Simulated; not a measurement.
# Simulated STM of Cu(110)-(1x3) missing row, part 2 of 3

Aim: Tersoff-Hamann images and vacuum spectra of Cu(110)-(1x3) missing row.

Plane-wave DFT, PBEsol, built-in PAW (the session's first sound run).

So far, work function, upper face (eV): step 2 (relaxing the slab) 4.64.

## Step 3: Images and spectra

This step: plane-wave DFT, PBEsol, built-in PAW; Tersoff-Hamann images.

In the Tersoff-Hamann model the current follows the density of the states between the Fermi level and the bias, at the tip's place. That density is a faint tail, so the mesh is dense, empty bands are added and converged tightly, and narrow windows give the spectrum.

input.yaml

```yaml
crystal:
  lattice:
    - [10.83, 0.0, 0.0]
    - [0.0, 2.5526554801, 0.0]
    - [0.0, 0.0, 22.1053109602]
  atoms:
    - { symbol: Cu, position: [1.7e-09, 0.0, 0.384522978] }
    - { symbol: Cu, position: [0.3333333317, 0.0, 0.384522978] }
    - { symbol: Cu, position: [0.6666666667, 0.0, 0.384522978] }
    - { symbol: Cu, position: [0.1666666667, 0.5, 0.442261489] }
    - { symbol: Cu, position: [0.5000000017, 0.5, 0.442261489] }
    - { symbol: Cu, position: [0.8333333317, 0.5, 0.442261489] }
    - { symbol: Cu, position: [0.000108517, 0.0, 0.4962553378] }
    - { symbol: Cu, position: [0.3332248163, 0.0, 0.4962553378] }
    - { symbol: Cu, position: [0.6666666667, 0.0, 0.4998938379] }
    - { symbol: Cu, position: [0.1666666667, 0.5, 0.5558588557] }
    - { symbol: Cu, position: [0.5010305567, 0.5, 0.5539698727] }
    - { symbol: Cu, position: [0.8323027766, 0.5, 0.5539698727] }
    - { symbol: Cu, position: [-0.0013819272, 0.0, 0.6046997292] }
    - { symbol: Cu, position: [0.3347152605, 0.0, 0.6046997292] }
kpoints:
  mp_grid: { grid: [6, 24, 1] }
hamiltonian:
  xc: pbesol
scf:
  occupations: { method: fermi_dirac, width: 0.05 }
  convergence: { dr2_threshold: 1.0e-09 }
  n_extra_bands: 28
efield:
  axis: 3
  dipole_correction: true
  ramp_position: 0.97
  ramp_width: 0.06
output:
  band_densities:
    - { e_range: [-0.05, 0] }
    - { e_range: [-0.4, 0] }
    - { e_range: [-1.2, 0] }
    - { e_range: [0, 0.05] }
    - { e_range: [0, 0.4] }
    - { e_range: [0, 1.2] }
    - { e_range: [-2.0, -1.8] }
    - { e_range: [-1.8, -1.6] }
    - { e_range: [-1.6, -1.4] }
    - { e_range: [-1.4, -1.2] }
    - { e_range: [-1.2, -1.0] }
    - { e_range: [-1.0, -0.8] }
    - { e_range: [-0.8, -0.6] }
    - { e_range: [-0.6, -0.4] }
    - { e_range: [-0.4, -0.2] }
    - { e_range: [-0.2, 0.0] }
    - { e_range: [0.0, 0.2] }
    - { e_range: [0.2, 0.4] }
    - { e_range: [0.4, 0.6] }
    - { e_range: [0.6, 0.8] }
    - { e_range: [0.8, 1.0] }
    - { e_range: [1.0, 1.2] }
    - { e_range: [1.2, 1.4] }
    - { e_range: [1.4, 1.6] }
    - { e_range: [1.6, 1.8] }
    - { e_range: [1.8, 2.0] }
  band_residual_tolerance: 0.0001
  dos: { projected: true, e_range: [-5, 4] }
  write_potential: true
  write_density: true
  volumetric_format: npy
```

Started as:

```sh
dft run input.yaml --threads 4 --pin off --max-ram 12288MiB --backend cpu --events-out ev --progress --plain --runs-dir out
```

Numbers of over 12 decimals in the logs are rounded to 6 here.

Output:

```text
[...]
Crystal: 14 atoms, lattice volume = 611.107 Å³
Basis set: ecut = 420 eV, 11929 PW (Γ)
Bands: 161, of which v1, the nominal top of the filled ones, is band 133 counted from 1 (132 counted from 0)
Symmetry: 4 space group operations
[...]
k-points: 52 of 144
[...]
SCF iter   1: F=—  HF=-92236.057854 eV  |F-HF|=—  |Δ(HF+E_count)|=         —  Δρ=1.03e-2  dr2=5.19e-1  ethr=1.77e-3  p=-0.035 e·Å  D=-1.05e-2 V/Å  ΔV_dip=0.23 eV  dr2_dipole=2.10e-2  V_vac-E_F(+/−)=4.53/4.30 eV  ⟨swp⟩=8.5  Hψ=38469  notcnv=0  defer=477
[...]
SCF iter  13: F=-92235.975778 eV  HF=-92235.975778 eV  |F-HF|=9.12e-9  |Δ(HF+E_count)|=   6.40e-9  Δρ=3.39e-7  dr2=7.04e-10  ethr=1.00e-12  p=-0.023 e·Å  D=-6.84e-3 V/Å  ΔV_dip=0.15 eV  dr2_dipole=1.51e-12  V_vac-E_F(+/−)=4.63/4.48 eV  ⟨swp⟩=20.6  Hψ=50794  notcnv=0
SCF 1 converged in 13 iterations: F = -92235.975778 eV  dr2 = 7.04e-10
[...]
SCF converged after 13 iterations
Free energy (F): -92235.975778 eV
[...]
Internal energy: -92235.934292 eV  (E = F + TS)
E sigma→0 (E₀):  -92235.955035 eV
Entropy (-TS):   -0.041486 eV (-2.963 meV/atom)
Fermi energy:    1.193551 eV
Dipole field:    D = -0.006841 V/Å  (p = -0.023102 e·Å, saw-weighted, corrected)
Work function:   Φ+ = 4.6336 eV   Φ− = 4.4824 eV
[...]
--- Band table (eV; the first three rows and the last of 52) ---
  k-point 0: bands = [... 129 lower, -0.2457, -0.1935, -0.1302, 0.0833, 0.1042, 0.2890, 0.6604, 0.8151, ... 24 higher]
  k-point 1: bands = [... 129 lower, -0.2406, -0.2219, -0.1576, 0.1339, 0.1530, 0.3854, 0.7381, 0.8878, ... 24 higher]
  k-point 2: bands = [... 129 lower, -0.2776, -0.2491, -0.1962, 0.2125, 0.3306, 0.6031, 0.9386, 1.0863, ... 24 higher]
  k-point 51: bands = [... 129 lower, 1.3214, 1.4777, 1.6069, 2.3885, 2.4380, 2.6923, 2.8668, 3.7708, ... 24 higher]
--- Band densities, each state counted as filled ---
  window                                       electrons  max residual (eV)  cut levels
  e_range: [-0.05, 0]                           0.291667             4.4e-6           0
  e_range: [-0.4, 0]                            1.902778             4.4e-6           0
  e_range: [-1.2, 0]                            6.166667             4.4e-6           0
  e_range: [0, 0.05]                            0.291667             5.0e-6           0
  e_range: [0, 0.4]                             1.944444             1.8e-5           0
  e_range: [0, 1.2]                             5.638889             2.4e-5           0
  e_range: [-2, -1.8]                          11.638889             2.1e-6           0
  e_range: [-1.8, -1.6]                        14.527778             1.9e-6           0
  e_range: [-1.6, -1.4]                        13.736111             2.1e-6           0
  e_range: [-1.4, -1.2]                         3.000000             1.4e-6           0
  e_range: [-1.2, -1]                           1.347222             1.2e-6           0
  e_range: [-1, -0.8]                           0.972222             2.0e-6           0
  e_range: [-0.8, -0.6]                         0.875000             2.0e-6           0
  e_range: [-0.6, -0.4]                         1.069444             2.2e-6           0
  e_range: [-0.4, -0.2]                         1.041667             2.0e-6           0
  e_range: [-0.2, 0]                            0.861111             4.4e-6           0
  e_range: [0, 0.2]                             1.083333             1.6e-5           0
  e_range: [0.2, 0.4]                           0.861111             1.8e-5           0
  e_range: [0.4, 0.6]                           0.763889             2.3e-5           0
  e_range: [0.6, 0.8]                           1.013889             2.1e-5           0
  e_range: [0.8, 1]                             0.986111             2.4e-5           0
  e_range: [1, 1.2]                             0.930556             1.4e-5           0
  e_range: [1.2, 1.4]                           0.972222             1.4e-5           0
  e_range: [1.4, 1.6]                           0.847222             1.0e-5           0
  e_range: [1.6, 1.8]                           1.152778             8.4e-6           0
  e_range: [1.8, 2]                             1.013889             6.9e-6           0
```

It took 5.3 min on 4 threads of Arm Neoverse V2, shared host; peak memory 5.7 GiB; 21 min of CPU time.

The column dr2 measures how far the density is from self-consistency, as an energy; F and HF (Harris–Foulkes) agree once it is small.

Numbers from this step:

* energy at zero smearing: -92235.9550 eV
* work function, upper face: 4.634 eV
* work function, lower face: 4.482 eV
* dipole along the normal: -0.02310 e·Å
* decay constant at -0.05 V: 1.253 Å⁻¹
* decay constant at -0.4 V: 1.233 Å⁻¹
* decay constant at -1.2 V: 1.222 Å⁻¹
* decay constant at +0.05 V: 1.258 Å⁻¹
* decay constant at +0.4 V: 1.247 Å⁻¹
* decay constant at +1.2 V: 1.009 Å⁻¹
* step between the vacuum levels: 0.1512 eV

Tip height over the top atom over a1 and a2. Constant current at the density 1.783e-06 e/Å^3, sample bias +0.05 V.

Ten even steps from '0' (2.19 Å) to '9' (3.73 Å):
```
9998889999998642001467899
9998889999998642001467899
9998889999998642001467899
9998889999998642001467899
9998889999998642001467899
9998889999998642001467899
9998889999998642001467899
9998889999998642001467899
9998888999998642001467899
9998889999998642001467899
9998889999998642001467899
9998889999998642001467899
9998889999998642001467899
9998889999998642001467899
9998889999998642001467899
9998889999998642001467899
9998889999998642001467899
9998889999998642001467899
```
Columns: a1 from 0 to 0.96; rows upwards: a2 from 0 to 0.944.

Tip height over the top atom over a1 and a2. Constant current at the density 1.182e-04 e/Å^3, sample bias +1.2 V.

Ten even steps from '0' (2.39 Å) to '9' (3.73 Å):
```
9999999999987531001356899
9999999999987531001356899
9999999999987531001356899
9999999999987531001356899
9999999999987531001356899
9999999999987531001356899
9999999999987531001356899
9999999999987531001356899
9999999999987531001356899
9999999999987531001356899
9999999999987531001356899
9999999999987531001356899
9999999999987531001356899
9999999999987531001356899
9999999999987531001356899
9999999999987531001356899
9999999999987531001356899
9999999999987531001356899
```
Columns: a1 from 0 to 0.96; rows upwards: a2 from 0 to 0.944.

Tip height over the top atom over a1 and a2. Constant current at the density 2.290e-06 e/Å^3, sample bias -0.05 V.

Ten even steps from '0' (2.61 Å) to '9' (3.67 Å):
```
9999999999987642001357899
9999999999987642001357899
9999999999987642001357899
9999999999987642001357899
9999999999987642001357899
9999999999987642001357899
9999999999987642001357899
9999999999987642001357899
9999999999987642001357899
9999999999987642001357899
9999999999987642001357899
9999999999987642001357899
9999999999987642001357899
9999999999987642001357899
9999999999987642001357899
9999999999987642001357899
9999999999987642001357899
9999999999987642001357899
```
Columns: a1 from 0 to 0.96; rows upwards: a2 from 0 to 0.944.

Tip height over the top atom over a1 and a2. Constant current at the density 5.170e-05 e/Å^3, sample bias -1.2 V.

Ten even steps from '_' (2.67 Å) to '@' (3.70 Å):
```
@@@@@@@@%%@@@@@@@@@@@@%%##++--..____..::==**%%@@@@
@@@@@@@@%%@@@@@@@@@@@@%%##++--..____..::==**%%@@@@
@@@@@@@@%%@@@@@@@@@@@@%%##++--..____..::==**%%@@@@
@@@@@@@@%%@@@@@@@@@@@@%%##++--..____..::==**%%@@@@
@@@@@@@@%%%%@@@@@@@@@@%%##++--..____..::==**%%@@@@
@@@@@@@@%%%%@@@@@@@@@@%%##++--..____..::==**%%@@@@
@@@@@@@@%%%%@@@@@@@@@@%%##++--..____..::==**%%@@@@
@@@@@@@@%%%%@@@@@@@@@@%%##++--..____..::==**%%@@@@
@@@@@@@@%%%%@@@@@@@@@@%%##++--..____..::==**%%@@@@
@@@@@@@@%%%%@@@@@@@@@@%%##++--..____..::==**%%@@@@
@@@@@@@@%%%%@@@@@@@@@@%%##++--..____..::==**%%@@@@
@@@@@@@@%%%%@@@@@@@@@@%%##++--..____..::==**%%@@@@
@@@@@@@@%%%%@@@@@@@@@@%%##++--..____..::==**%%@@@@
@@@@@@@@%%@@@@@@@@@@@@%%##++--..____..::==**%%@@@@
@@@@@@@@%%@@@@@@@@@@@@%%##++--..____..::==**%%@@@@
@@@@@@@@%%@@@@@@@@@@@@%%##++--..____..::==**%%@@@@
@@@@@@@@%%@@@@@@@@@@@@%%##++--..____..::==**%%@@@@
@@@@@@@@%%@@@@@@@@@@@@%%##++--..____..::==**%%@@@@
```
Columns: a1 from 0 to 0.96; rows upwards: a2 from 0 to 0.944.

Density over a1 and a2. Constant height 3.5 Å over the top atom, sample bias +1.2 V.

Ten even steps from '_' (0.18 × 1e-4 e/Å³) to '@' (1.91 × 1e-4 e/Å³):
```
@@@@@@%%%%%%@@@@@@@@%%**==::..__________::--++##@@
@@@@@@%%%%%%@@@@@@@@%%**==::..__________::--++##@@
@@@@@@%%%%%%@@@@@@@@%%**==::..__________::--++##@@
@@@@@@%%%%%%@@@@@@@@%%**==::..__________::--++##@@
@@@@@@%%%%%%@@@@@@@@%%**==::..__________::--++##@@
@@@@@@%%%%%%@@@@@@@@%%**==::..__________::--++##@@
@@@@@@%%%%%%@@@@@@@@%%**==::..__________::--++##%%
@@@@@@%%%%%%%%@@@@@@%%**==::..__________::--++##%%
@@@@@@%%%%%%%%@@@@@@%%**==::..__________::--++##%%
@@@@@@%%%%%%%%@@@@@@%%**==::..__________::--++##%%
@@@@@@%%%%%%@@@@@@@@%%**==::..__________::--++##%%
@@@@@@%%%%%%@@@@@@@@%%**==::..__________::--++##@@
@@@@@@%%%%%%@@@@@@@@%%**==::..__________::--++##@@
@@@@@@%%%%%%@@@@@@@@%%**==::..__________::--++##@@
@@@@@@%%%%%%@@@@@@@@%%**==::..__________::--++##@@
@@@@@@%%%%%%@@@@@@@@%%**==::..__________::--++##@@
@@@@@@%%%%%%@@@@@@@@%%**==::..__________::--++##@@
@@@@@@%%%%%%@@@@@@@@%%**==::..__________::--++##@@
```
Columns: a1 from 0 to 0.96; rows upwards: a2 from 0 to 0.944.

The local density of states 4 A over the top atom by energy, zero at the Fermi level; values in e/(Å³ eV):

```csv
energy (eV),mean over the cell,over Cu (atom 13)
-1.90,6.6e-6,1.1e-5
-1.70,4.7e-6,7.8e-6
-1.50,3.1e-6,6.0e-6
-1.30,1.4e-6,2.7e-6
-1.10,1.4e-5,2.4e-5
-0.90,1.4e-5,2.4e-5
-0.70,1.3e-5,2.1e-5
-0.50,1.2e-5,1.9e-5
-0.30,1.3e-5,2.0e-5
-0.10,9.2e-6,1.2e-5
-0.03,1.3e-5,1.9e-5
0.03,1.0e-5,1.8e-5
0.10,9.3e-6,1.3e-5
0.30,7.8e-6,1.2e-5
0.50,7.3e-6,9.3e-6
0.70,1.0e-5,1.6e-5
0.90,1.0e-4,1.6e-4
1.10,8.1e-5,1.3e-4
1.30,1.2e-4,1.9e-4
1.50,6.0e-5,9.5e-5
1.70,1.1e-4,1.8e-4
1.90,7.4e-5,1.2e-4
```

States from 0 to 0.05 eV. The planar mean of the window's density by height over the top atom:

```csv
height over the top atom (Å),planar mean of the window's density (e/Å³)
1.50,2.0e-4
1.75,1.2e-4
2.00,6.6e-5
2.25,3.7e-5
2.50,2.0e-5
2.75,1.1e-5
3.00,6.1e-6
3.25,3.3e-6
3.50,1.8e-6
3.75,9.6e-7
4.00,5.1e-7
4.25,2.7e-7
4.50,1.4e-7
4.75,7.6e-8
5.00,4.0e-8
5.25,2.1e-8
5.50,1.1e-8
5.75,5.8e-9
6.00,3.1e-9
6.25,1.6e-9
6.50,8.5e-10
6.75,4.5e-10
7.00,2.4e-10
```

Projected DOS per atom over height of the atomic layer and energy from the Fermi level. Layers: Cu3 Cu3 Cu3 Cu3 Cu2 from below.

Ten even steps from '0' (0.05 states/eV) to '9' (6.54 states/eV), each cell a mean:
```
00000
00000
00000
00000
00000
00000
00000
00000
00000
00000
00000
00000
00000
96568
74466
53346
55565
34443
14232
13321
02310
01110
```
Columns: height of the atomic layer (Å) from 8.5 to 13.4 (not evenly spaced); rows upwards: energy from the Fermi level (eV) from -4.97 to 3.92.

Band density in the ca plane at fractional y = 0.000, with atoms of Cu within 0.2 Å of it.

Ten steps, logarithmic in the rise over the least value, from '0' (0.00 × 1e-2 Å⁻³) to '9' (2.60 × 1e-2 Å⁻³), each cell a mean:
```
00000000000012346863123685312687542100000000
00000000000011234332233343322444432100000000
00000000000001223332333433223444321100000000
00000000000001122333333433223343321000000000
00000000000001122332233443333333210000000000
00000000000011233332233444333322110000000000
00000000000012345542123464322221100000000000
00000000000012347972123796222111000000000000
00000000000012346762123685222211000000000000
00000000000012344432223454332221100000000000
00000000000001223332233444333332110000000000
00000000000001122332333443323333211000000000
00000000000001122333333433223443321000000000
00000000000001233332233343223444432100000000
00000000000012345542223454322455432100000000
00000000000012357973124896312698542100000000
00000000000012457863124784212587542100000000
00000000000012344432223443322334432100000000
00000000000012234333223343322344332100000000
00000000000011233333333333323344321100000000
00000000000011233333233333323344321100000000
00000000000012344332223343322334432100000000
00000000000012345542123553212355432100000000
00000000000012457973125895312698542100000000
```
Columns run along c (16.0 Å, from fractional 0.11 to 0.83 of the cell), rows up along a (10.8 Å). Atoms in or near the plane, at fractional coordinates: Cu at (0.38, 0.00), Cu at (0.38, 0.33), Cu at (0.38, 0.67), Cu at (0.50, 0.00), Cu at (0.50, 0.33), Cu at (0.50, 0.67), Cu at (0.60, 0.00), Cu at (0.60, 0.33).

Band density in the ca plane at fractional y = 0.000, with atoms of Cu within 0.2 Å of it.

Ten steps, logarithmic in the rise over the least value, from '0' (0.00 Å⁻³) to '9' (0.22 Å⁻³), each cell a mean:
```
00000000000012346862124785312587532100000000
00000000000011234332122333212334332100000000
00000000000001223322222222222333321000000000
00000000000001122222222222222333211000000000
00000000000001122222222222223332110000000000
00000000000011233322222233222222100000000000
00000000000012344542123454322221100000000000
00000000000012357973124897322211000000000000
00000000000012346862124686322211000000000000
00000000000012334332122343222221100000000000
00000000000001223322222222222322110000000000
00000000000001122222222222223332210000000000
00000000000001122222222222222333221000000000
00000000000001233322222222222333321100000000
00000000000012344542123454212355432100000000
00000000000012347973125896312698532100000000
00000000000012346862124785312577432100000000
00000000000011234332122333222233321100000000
00000000000001223322222222222233221000000000
00000000000001122222222222222232211000000000
00000000000001122222222222222233221000000000
00000000000001233322222222222233321000000000
00000000000012344542123554211354432100000000
00000000000012347973125896312698532100000000
```
Columns run along c (16.0 Å, from fractional 0.11 to 0.83 of the cell), rows up along a (10.8 Å). Atoms in or near the plane, at fractional coordinates: Cu at (0.38, 0.00), Cu at (0.38, 0.33), Cu at (0.38, 0.67), Cu at (0.50, 0.00), Cu at (0.50, 0.33), Cu at (0.50, 0.67), Cu at (0.60, 0.00), Cu at (0.60, 0.33).

Band density in the ca plane at fractional y = 0.000, with atoms of Cu within 0.2 Å of it.

Values in units of 1e-1 Å⁻³, 13 rows by 16 columns, each cell a mean:
```
0.0 0.0 0.0 0.0 0.1 0.5 1.5 0.1 1.4 0.5 0.5 1.5 0.2 0.0 0.0 0.0
0.0 0.0 0.0 0.0 0.0 0.1 0.1 0.1 0.1 0.1 0.2 0.2 0.1 0.0 0.0 0.0
0.0 0.0 0.0 0.0 0.0 0.1 0.1 0.1 0.1 0.1 0.2 0.1 0.0 0.0 0.0 0.0
0.0 0.0 0.0 0.0 0.0 0.3 1.0 0.1 0.8 0.5 0.1 0.0 0.0 0.0 0.0 0.0
0.0 0.0 0.0 0.0 0.1 0.5 2.9 0.1 2.4 1.3 0.1 0.0 0.0 0.0 0.0 0.0
0.0 0.0 0.0 0.0 0.0 0.2 0.2 0.1 0.2 0.2 0.1 0.1 0.0 0.0 0.0 0.0
0.0 0.0 0.0 0.0 0.0 0.1 0.1 0.1 0.1 0.1 0.2 0.1 0.0 0.0 0.0 0.0
0.0 0.0 0.0 0.0 0.0 0.2 0.3 0.1 0.2 0.1 0.2 0.4 0.1 0.0 0.0 0.0
0.0 0.0 0.0 0.0 0.1 0.8 3.9 0.2 3.9 1.3 1.2 3.4 0.3 0.0 0.0 0.0
0.0 0.0 0.0 0.0 0.0 0.3 0.4 0.1 0.4 0.2 0.2 0.4 0.1 0.0 0.0 0.0
0.0 0.0 0.0 0.0 0.0 0.1 0.1 0.1 0.1 0.1 0.1 0.1 0.1 0.0 0.0 0.0
0.0 0.0 0.0 0.0 0.0 0.2 0.2 0.1 0.1 0.1 0.1 0.2 0.1 0.0 0.0 0.0
0.0 0.0 0.0 0.0 0.1 0.6 3.0 0.2 2.9 1.0 0.9 2.5 0.2 0.0 0.0 0.0
```
Columns run along c (16.0 Å, from fractional 0.11 to 0.83 of the cell), rows up along a (10.8 Å). Atoms in or near the plane, at fractional coordinates: Cu at (0.38, 0.00), Cu at (0.38, 0.33), Cu at (0.38, 0.67), Cu at (0.50, 0.00), Cu at (0.50, 0.33), Cu at (0.50, 0.67), Cu at (0.60, 0.00), Cu at (0.60, 0.33).

By hand: a state at energy E under a flat barrier decays with κ = 0.512 √(barrier in eV) Å⁻¹. For the window at +0.05 V the mean barrier is 4.63 − (+0.03) = 4.61 eV, so κ = 1.10 Å⁻¹ for states at the zone centre; the fit gives 1.26 Å⁻¹. It is larger, as for states with momentum along the surface, which decay faster.

Over the biases and setpoints the corrugation runs from 0.71 to 1.6 Å.

(Continued in part 3 of 3.)

[Logs are printed without paths, hosts, clocks, repeated set-up lines and the standing remarks that a program may print on its own settings, such as how far it seeks lower states.]

[Hosts, paths, dates, database ids (printed as entryN), source tags and the programs' standing remarks are cut or masked in the printed files.]
